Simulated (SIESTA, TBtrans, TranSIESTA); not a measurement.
# Green-function transport: 3 layers of Pt in Fe(100), on the host's in-plane sites, part 3 of 4

Aim: the magnetoresistance of 3 layers of Pt in Fe(100), on the host's in-plane sites. The current runs along the third cell vector; the first and last atoms are layers of the leads.

SIESTA 5.4.2, TranSIESTA 5.4.2 and TBtrans 5.4.2; LDA, numerical atomic orbitals (SZP), PseudoDojo norm-conserving files converted to PSML; Green functions with half-infinite leads (the session's first sound run).

So far. Step 2 (One principal layer of the lead): SIESTA lists orbital radii in bohr. The longest on the lead's atoms, 6.52 bohr, is 3.45 Å, so two such orbitals overlap up to 6.90 Å; the nearest atoms of layers two apart are 10.11 Å apart. The projectors of the pseudopotentials let the Hamiltonian reach a little farther than the overlap. Step 3 (The junction at zero bias, case parallel): The open region is not held to a fixed charge; it ends 1.9e-4 electron over neutrality, which is small.

## 4. Transmission at zero bias, case parallel

This step: LDA, numerical atomic orbitals (SZP), PseudoDojo norm-conserving files converted to PSML; open system by non-equilibrium Green functions (TBtrans 5.4.2).

T(E) comes from the Green function of the saved Hamiltonian with both leads attached, energy by energy.

File TBT.fdf:

```
TS.Voltage 0 eV
%block TBT.k
  18 0 0 0.0
  0 18 0 0.0
  0 0 1 0.0
%endblock TBT.k
%block TBT.Contour.line
  from -1.02 eV to 1.02 eV
  delta 0.04 eV
  method mid-rule
%endblock TBT.Contour.line
TBT.T.Bulk true
TBT.DOS.Gf true
TBT.T.Eig 0
TBT.Elecs.Eta 0.0001 eV
%include DEV.fdf
```

The run is started by

```
$ OMP_NUM_THREADS=1 mpirun -n 4 tbtrans TBT.fdf > parallel.tbt0.out
```

Log:

```text
[set-up: chosen lines alone; mixer, timer, moment and ruler lines and repeats of a warning are left out throughout]
                           *  WELCOME TO TBtrans  *
reinit: Reading from file TBT.fdf
reinit: System Label: DEV
tbt: Number of transport k-points = 164
tbt: Electronic temperature (reference)             =  300.0000 K
tbt: No applied bias
tbt:           >> Electrodes <<
tbt: >> Left
tbt:   Chemical shift                               =    0.000000 eV
tbt:   Electronic temperature                       =  300.000000 K
tbt:   Electrode self-energy imaginary Eta          =  0.1000E-03 eV
tbt: >> Right
tbt:   Chemical shift                               =    0.000000 eV
tbt:   Electronic temperature                       =  300.000000 K
tbt:   Electrode self-energy imaginary Eta          =  0.1000E-03 eV
ts:              >> TBtrans contour <<
 Left principal cell is perfect!
 Right principal cell is perfect!
Region (8): [A]-device
  [ 7 -- 14 ]
  [ 1 -- 6 ]
  [ 7 -- 10 ]
  [ 15 -- 20 ]
  [ 11 -- 14 ]
Region (2): [TRI] device region
tbt: [memory] sum of electrode and sparse: 6.152 MB
tbt: Estimated file size of DEV.TBT_UP.nc: 8.401 MB
[...]
Currents (ensure entire Fermi function window):
Left -> Right, V [V] / I [A]:  0.00000     V /  0.00000     A
Left -> Right, V [V] / P [W]:  0.00000     V /  0.00000     W
[...]
tbt: Estimated file size of DEV.TBT_DN.nc: 8.401 MB
[...]
Currents (ensure entire Fermi function window):
Left -> Right, V [V] / I [A]:  0.00000     V /  0.00000     A
Left -> Right, V [V] / P [W]:  0.00000     V /  0.00000     W
```

Run time: 3.4 min. Hardware: 4 MPI ranks of Arm Neoverse V1, shared host; peak memory 0.26 GiB.

Numbers from this step:

| Item | Value |
| --- | --- |
| transmission of spin up | 1.055 |
| transmission of spin down | 0.1220 |
| open channels, spin up | 2.071 |
| open channels, spin down | 0.7093 |
| conductance | 0.5921 G₀ |
| conductance per area | 5.73e14 S/m² |
| thermopower | 8.074 μV/K |

Each spin. Transmission against energy, zero at the Fermi level:

```csv
energy (eV),up,down
-1.000,0.863,0.467
-0.960,0.999,0.489
-0.880,1.02,0.475
-0.840,1.17,0.460
-0.800,1.17,0.489
-0.720,1.38,0.533
-0.680,1.39,0.534
-0.640,1.43,0.530
-0.560,1.46,0.485
-0.520,1.44,0.408
-0.440,1.53,0.308
-0.400,1.49,0.280
-0.360,1.47,0.253
-0.280,1.37,0.225
-0.240,1.34,0.211
-0.200,1.30,0.176
-0.120,1.21,0.0963
-0.080,1.17,0.123
-0.040,1.10,0.148
0.000,1.05,0.122
0.040,0.966,0.163
0.080,0.910,0.173
0.120,0.865,0.173
0.200,0.823,0.145
0.240,0.812,0.137
0.280,0.803,0.160
0.360,0.795,0.144
0.400,0.799,0.169
0.440,0.801,0.154
0.520,0.801,0.161
0.560,0.822,0.178
0.640,0.852,0.296
0.680,0.872,0.278
0.720,0.879,0.303
0.800,0.884,0.383
0.840,0.885,0.414
0.880,0.887,0.459
0.960,0.887,0.486
1.000,0.890,0.509
```

At the mean Fermi level; k in fractions of b1, b2. Transmission by k, spin up, the first 40 of 164 rows:

```csv
k1,k2,weight,t
-0.4444,0,0.006173,1.136
-0.3889,0,0.006173,1.134
-0.3333,0,0.006173,1.347
-0.2778,0,0.006173,1.402
-0.2222,0,0.006173,1.45
-0.1667,0,0.006173,1.194
-0.1111,0,0.006173,1.833
-0.05556,0,0.006173,1.863
0,0,0.003086,2.497
0.5,0,0.003086,0.8019
-0.4444,0.05556,0.006173,1.209
-0.3889,0.05556,0.006173,1.048
-0.3333,0.05556,0.006173,1.12
-0.2778,0.05556,0.006173,1.128
-0.2222,0.05556,0.006173,1.138
-0.1667,0.05556,0.006173,1.851
-0.1111,0.05556,0.006173,1.742
-0.05556,0.05556,0.006173,1.789
0,0.05556,0.006173,1.863
0.05556,0.05556,0.006173,1.789
0.1111,0.05556,0.006173,1.742
0.1667,0.05556,0.006173,1.851
0.2222,0.05556,0.006173,1.138
0.2778,0.05556,0.006173,1.128
0.3333,0.05556,0.006173,1.12
0.3889,0.05556,0.006173,1.048
0.4444,0.05556,0.006173,1.209
0.5,0.05556,0.006173,2.33e-8
-0.4444,0.1111,0.006173,0.6082
-0.3889,0.1111,0.006173,0.9989
-0.3333,0.1111,0.006173,0.9862
-0.2778,0.1111,0.006173,0.9968
-0.2222,0.1111,0.006173,1.052
-0.1667,0.1111,0.006173,1.808
-0.1111,0.1111,0.006173,1.799
-0.05556,0.1111,0.006173,1.742
0,0.1111,0.006173,1.833
0.05556,0.1111,0.006173,1.742
0.1111,0.1111,0.006173,1.799
0.1667,0.1111,0.006173,1.808
```

Mulliken DOS an atom, spin up over height of the atomic layer and energy from the Fermi level.

Values in states/eV, 22 rows by 8 columns, each cell a mean:
```
0.16 0.12 0.13 0.14 0.13 0.12 0.16 0.16
0.17 0.12 0.14 0.15 0.14 0.13 0.17 0.18
0.17 0.13 0.14 0.17 0.14 0.13 0.17 0.18
0.16 0.12 0.16 0.22 0.16 0.13 0.16 0.16
0.16 0.12 0.18 0.28 0.18 0.13 0.16 0.16
0.16 0.13 0.18 0.29 0.18 0.13 0.16 0.17
0.19 0.13 0.14 0.20 0.14 0.13 0.19 0.22
0.24 0.14 0.14 0.20 0.14 0.14 0.23 0.32
0.35 0.18 0.16 0.27 0.16 0.19 0.34 0.51
0.48 0.24 0.22 0.37 0.23 0.25 0.48 0.68
0.63 0.36 0.37 0.74 0.37 0.35 0.62 0.80
0.70 0.43 0.49 0.81 0.49 0.42 0.68 0.79
0.73 0.48 0.70 1.11 0.70 0.48 0.72 0.77
0.74 0.50 1.00 1.21 1.00 0.51 0.73 0.77
0.80 0.54 1.02 1.34 1.01 0.55 0.80 0.80
0.83 0.59 0.77 1.13 0.77 0.59 0.82 0.88
0.90 0.56 0.58 0.70 0.58 0.56 0.91 1.00
0.92 0.52 0.53 0.70 0.53 0.52 0.93 1.03
1.10 0.53 0.51 0.70 0.52 0.53 1.16 1.38
2.57 0.63 0.66 1.00 0.68 0.65 2.39 2.24
1.48 0.66 0.50 0.73 0.50 0.68 1.53 2.01
2.05 1.40 0.68 0.84 0.69 1.43 2.03 2.38
```
Columns: height of the atomic layer (Å) from 9.20 to 20.7 (not evenly spaced); rows upwards: energy from the Fermi level (eV) from -1 to 1.

At the mean Fermi level; k in fractions of b1, b2. Transmission by k, spin down, the first 40 of 164 rows:

```csv
k1,k2,weight,t
-0.4444,0,0.006173,0.0749
-0.3889,0,0.006173,0.08296
-0.3333,0,0.006173,0.2423
-0.2778,0,0.006173,0.7023
-0.2222,0,0.006173,0.4611
-0.1667,0,0.006173,0.2901
-0.1111,0,0.006173,0.2077
-0.05556,0,0.006173,0.2148
0,0,0.003086,0.4764
0.5,0,0.003086,1.151
-0.4444,0.05556,0.006173,1.33e-7
-0.3889,0.05556,0.006173,0.02602
-0.3333,0.05556,0.006173,0.008197
-0.2778,0.05556,0.006173,0.01215
-0.2222,0.05556,0.006173,0.1169
-0.1667,0.05556,0.006173,0.5164
-0.1111,0.05556,0.006173,0.3241
-0.05556,0.05556,0.006173,0.3095
0,0.05556,0.006173,0.2148
0.05556,0.05556,0.006173,0.3095
0.1111,0.05556,0.006173,0.3241
0.1667,0.05556,0.006173,0.5164
0.2222,0.05556,0.006173,0.1169
0.2778,0.05556,0.006173,0.01215
0.3333,0.05556,0.006173,0.008197
0.3889,0.05556,0.006173,0.02602
0.4444,0.05556,0.006173,1.33e-7
0.5,0.05556,0.006173,0.5382
-0.4444,0.1111,0.006173,5.09e-8
-0.3889,0.1111,0.006173,1.69e-9
-0.3333,0.1111,0.006173,4.96e-5
-0.2778,0.1111,0.006173,7.28e-4
-0.2222,0.1111,0.006173,0.1564
-0.1667,0.1111,0.006173,1.006
-0.1111,0.1111,0.006173,0.919
-0.05556,0.1111,0.006173,0.3241
0,0.1111,0.006173,0.2077
0.05556,0.1111,0.006173,0.3241
0.1111,0.1111,0.006173,0.919
0.1667,0.1111,0.006173,1.006
```

Mulliken DOS an atom, spin down over height of the atomic layer and energy from the Fermi level.

Ten even steps from '0' (0.11 states/eV) to '9' (2.12 states/eV), each cell a mean:
```
49202945
34101433
24000422
13000312
12000211
02000201
02000200
02000200
01000100
02000200
12000200
12000110
11000110
11010110
11010110
11020111
11131111
22131223
22141223
32181234
43131244
42030245
```
Columns: height of the atomic layer (Å) from 9.20 to 20.7 (not evenly spaced); rows upwards: energy from the Fermi level (eV) from -1 to 1.

Each spin. Table of open channels of the lead by energy, zero at the Fermi level:

```csv
energy (eV),up,down
-1.000,2.53,2.52
-0.920,2.66,2.41
-0.880,2.40,2.52
-0.800,2.61,2.39
-0.720,2.70,1.99
-0.640,2.48,1.85
-0.600,2.45,1.67
-0.520,2.39,1.34
-0.440,2.30,1.09
-0.360,2.15,0.919
-0.320,2.21,0.882
-0.240,2.17,0.882
-0.160,2.16,0.808
-0.120,2.16,0.783
-0.040,2.12,0.758
0.000,2.07,0.709
0.040,2.01,0.734
0.120,1.87,0.869
0.160,1.84,0.814
0.240,1.59,0.814
0.320,1.35,0.940
0.360,1.26,1.02
0.440,1.18,1.11
0.520,1.10,1.16
0.600,1.11,1.41
0.640,1.11,1.48
0.720,1.11,1.85
0.800,1.14,2.10
0.880,1.17,2.24
0.920,1.17,2.43
1.000,1.19,2.58
```

Each spin; device region. Density of states against energy, zero at the Fermi level; read off at these points; values in states/eV:

```csv
energy (eV),up,down
-1.000,14.2,5.51
-0.920,8.83,5.72
-0.880,7.18,7.11
-0.800,13.8,7.76
-0.720,7.03,5.10
-0.640,5.69,4.61
-0.600,5.91,4.69
-0.520,6.20,4.02
-0.440,5.32,3.21
-0.400,7.41,3.13
-0.360,6.87,2.74
-0.320,7.36,2.33
-0.240,6.93,2.38
-0.160,5.61,2.46
-0.120,5.87,1.58
-0.040,4.45,2.38
0.000,5.55,3.18
0.040,4.14,2.21
0.120,3.07,2.19
0.160,2.78,2.71
0.240,2.07,1.94
0.320,1.53,2.49
0.360,1.42,2.91
0.440,1.31,1.95
0.520,1.45,2.50
0.600,1.39,2.96
0.640,1.39,3.24
0.720,1.21,3.63
0.800,1.26,4.55
0.880,1.18,5.65
0.920,1.18,5.63
1.000,1.09,11.0
```

The conductance is 0.592 G0. By hand: With G0 = 2e²/h = 77.48 µS, G = 0.592 × 77.48 µS = 45.9 µS, a resistance of 21.8 kΩ a cell. Mott's formula S = −(π²k²T/3e) d ln T/dE has the factor 7.33 µV/K × eV at 300 K; T(−0.05 eV) = 1.262 and T(+0.05 eV) = 1.117 give a slope of -1.21 per eV and S ≈ 8.89 µV/K, against 8.07 from the full integral. Per area that is a resistance of 0.00175 Ω µm².

## 5. The second electrode, moments turned, case antiparallel

This step: LDA, numerical atomic orbitals (SZP), PseudoDojo norm-conserving files converted to PSML; periodic bulk run (SIESTA 5.4.2).

System of this step: principal layer of the right lead, moments turned. The cell holds 6 atoms: 6 Fe. Its edges and angles: a = 2.830 Å, b = 2.830 Å, c = 8.490 Å, α = 90.0°, β = 90.0°, γ = 90.0°. The structure's axis is c.

With opposed moments the two leads differ, so the upper one needs an electrode run of its own, started with the moments turned.

File ELECR.fdf:

```
SystemLabel ELECR
NumberOfAtoms 6
NumberOfSpecies 2
%block ChemicalSpeciesLabel
  1 26 Fe
  2 78 Pt
%endblock ChemicalSpeciesLabel
LatticeConstant 1.0 Ang
%block LatticeVectors
  2.830000 0.000000 0.000000
  0.000000 2.830000 0.000000
  0.000000 0.000000 8.490000
%endblock LatticeVectors
AtomicCoordinatesFormat Ang
%block AtomicCoordinatesAndAtomicSpecies
  0.000000 0.000000 0.707500 1
  1.415000 1.415000 2.122500 1
  0.000000 0.000000 3.537500 1
  1.415000 1.415000 4.952500 1
  0.000000 0.000000 6.367500 1
  1.415000 1.415000 7.782500 1
%endblock AtomicCoordinatesAndAtomicSpecies
%block DM.InitSpin
  1 -2.50
  2 -2.50
  3 -2.50
  4 -2.50
  5 -2.50
  6 -2.50
%endblock DM.InitSpin
XC.Functional LDA
XC.Authors PW92
PAO.BasisSize SZP
PAO.EnergyShift 0.01 Ry
PAO.SplitNorm 0.15
Mesh.Cutoff 300 Ry
ElectronicTemperature 300 K
Spin polarized
MaxSCFIterations 200
SCF.MustConverge true
SCF.DM.Tolerance 0.0001
SCF.H.Tolerance 0.001 eV
SCF.Mixer.Method Pulay
SCF.Mixer.Weight 0.05
SCF.Mixer.History 10
WriteMullikenPop 1
%block kgrid.MonkhorstPack
  10 0 0 0.0
  0 10 0 0.0
  0 0 12 0.0
%endblock kgrid.MonkhorstPack
Diag.ParallelOverK true
TS.HS.Save true
TS.DE.Save true
```

The run is started by

```
$ OMP_NUM_THREADS=1 mpirun -n 4 siesta ELECR.fdf > antiparallel.lead2.out
```

Log:

```text
[set-up: chosen lines alone; mixer, timer, moment and ruler lines and repeats of a warning are left out throughout]
                           *  WELCOME TO SIESTA  *
reinit: Reading from file ELECR.fdf
reinit: System Label: ELECR
Semicore shell(s) with  8 electrons included in the valence for Fe
Semicore shell(s) with  8 electrons included in the valence for Pt
# WARNING: This information might be incomplete!
siesta: System type = bulk
initatomlists: Number of atoms, orbitals, and projectors:      6    78   108
redata: Spin configuration                          = collinear
redata: Mesh Cutoff                                 =   300.0000 Ry
redata: Max. number of SCF Iter                     =      200
Total number of electrons:    96.000000
siesta: k-grid: Number of k-points = 660
Attempting to read DM from file... Failed...
InitMesh: MESH = 30 x 30 x 90 = 81000
InitMesh: Mesh cutoff (required, used) =   300.000   310.579 Ry
[...]
iscf     Eharris(eV)        E_KS(eV)     FreeEng(eV)     dDmax    Ef(eV) dHmax(eV)
   scf:    1   -20403.514075   -20433.630675   -20433.642012  0.892405 -2.418924  6.952719
   scf:    2   -20435.652995   -20434.656675   -20434.668027  0.015292 -2.642607  6.241725
   scf:    3   -20440.371730   -20438.886925   -20438.900231  0.115408 -4.571103  0.361122
   scf:    4   -20438.927331   -20438.915650   -20438.928371  0.007325 -4.439585  0.199176
   scf:    5   -20438.946109   -20438.930366   -20438.942606  0.013278 -4.361759  0.208582
   scf:    6   -20438.936054   -20438.933354   -20438.945715  0.002438 -4.385398  0.171719
   scf:    7   -20438.940498   -20438.937546   -20438.949920  0.003462 -4.421662  0.020630
   scf:    8   -20438.937553   -20438.937560   -20438.949941  0.000289 -4.426211  0.008990
   scf:    9   -20438.937831   -20438.937685   -20438.950037  0.000843 -4.423076  0.003821
   scf:   10   -20438.937702   -20438.937693   -20438.950042  0.000087 -4.422820  0.003314
   scf:   11   -20438.937730   -20438.937710   -20438.950053  0.000272 -4.422299  0.002231
   scf:   12   -20438.937717   -20438.937714   -20438.950054  0.000153 -4.421032  0.001796
   scf:   13   -20438.937712   -20438.937713   -20438.950054  0.000025 -4.421538  0.000241
SCF Convergence by DM+H criterion
max |DM_out - DM_in|         :     0.0000253799
max |H_out - H_in|      (eV) :     0.0002409643
SCF cycle converged after 13 iterations
[...]
siesta: E_KS(eV) =           -20438.9377
[...]
Max    0.000000    constrained
[...]
siesta: Final energy (eV):
siesta:  Band Struct. =   -3452.007362
siesta:       Kinetic =    9452.624998
siesta:       Hartree =    5035.449173
siesta:         Edftu =       0.000000
siesta:       Eso     =       0.000000
siesta:    Ext. field =       0.000000
siesta:         Exch. =   -2654.343790
siesta:         Corr. =    -221.745310
siesta:     Bulk bias =       0.000000
siesta:   Exch.-corr. =   -2876.089101
siesta:  Ion-electron =  -20070.289880
siesta:       Ion-ion =  -11980.632904
siesta:       Ekinion =       0.000000
siesta: D3 dispersion =       0.000000
siesta:         Total =  -20438.937713
siesta:         Fermi =      -4.421538
[...]
WARNING: BASIS_ENTHALPY and BASIS_HARRIS_ENTHALPY files are deprecated. They will be removed in future releases.
[...]
Mulliken Atomic Populations:
Atom #   charge [q] valence [e]      Sz [e]  Species
     1    -0.000000   16.000000   -2.108322  Fe
     2    -0.000000   16.000000   -2.108322  Fe
     3    -0.000000   16.000000   -2.108322  Fe
     4     0.000000   16.000000   -2.108322  Fe
     5     0.000000   16.000000   -2.108322  Fe
     6     0.000000   16.000000   -2.108322  Fe
-------------------------------------------
 Total    -0.000000              -12.649932
[...]
Job completed
Job completed
```

It took 34 s on 4 MPI ranks; peak memory 0.72 GiB.

This step gave:

| Item | Value |
| --- | --- |
| orbitals | 78 |

Mulliken moment by atom:

```csv
atom,Mulliken moment (μB)
Fe1,-2.11
Fe2,-2.11
Fe3,-2.11
Fe4,-2.11
Fe5,-2.11
Fe6,-2.11
```

(Continued in part 4 of 4.)

[Logs are printed without paths, hosts, clocks, repeated set-up lines and the standing remarks that a program may print on its own settings, such as how far it seeks lower states.]

[Hosts, paths, dates, database ids (printed as entryN), source tags and the programs' standing remarks are cut or masked in the printed files.]

[The hand estimate by Mott's formula is printed only where it lies within 25 % of the full integral.]
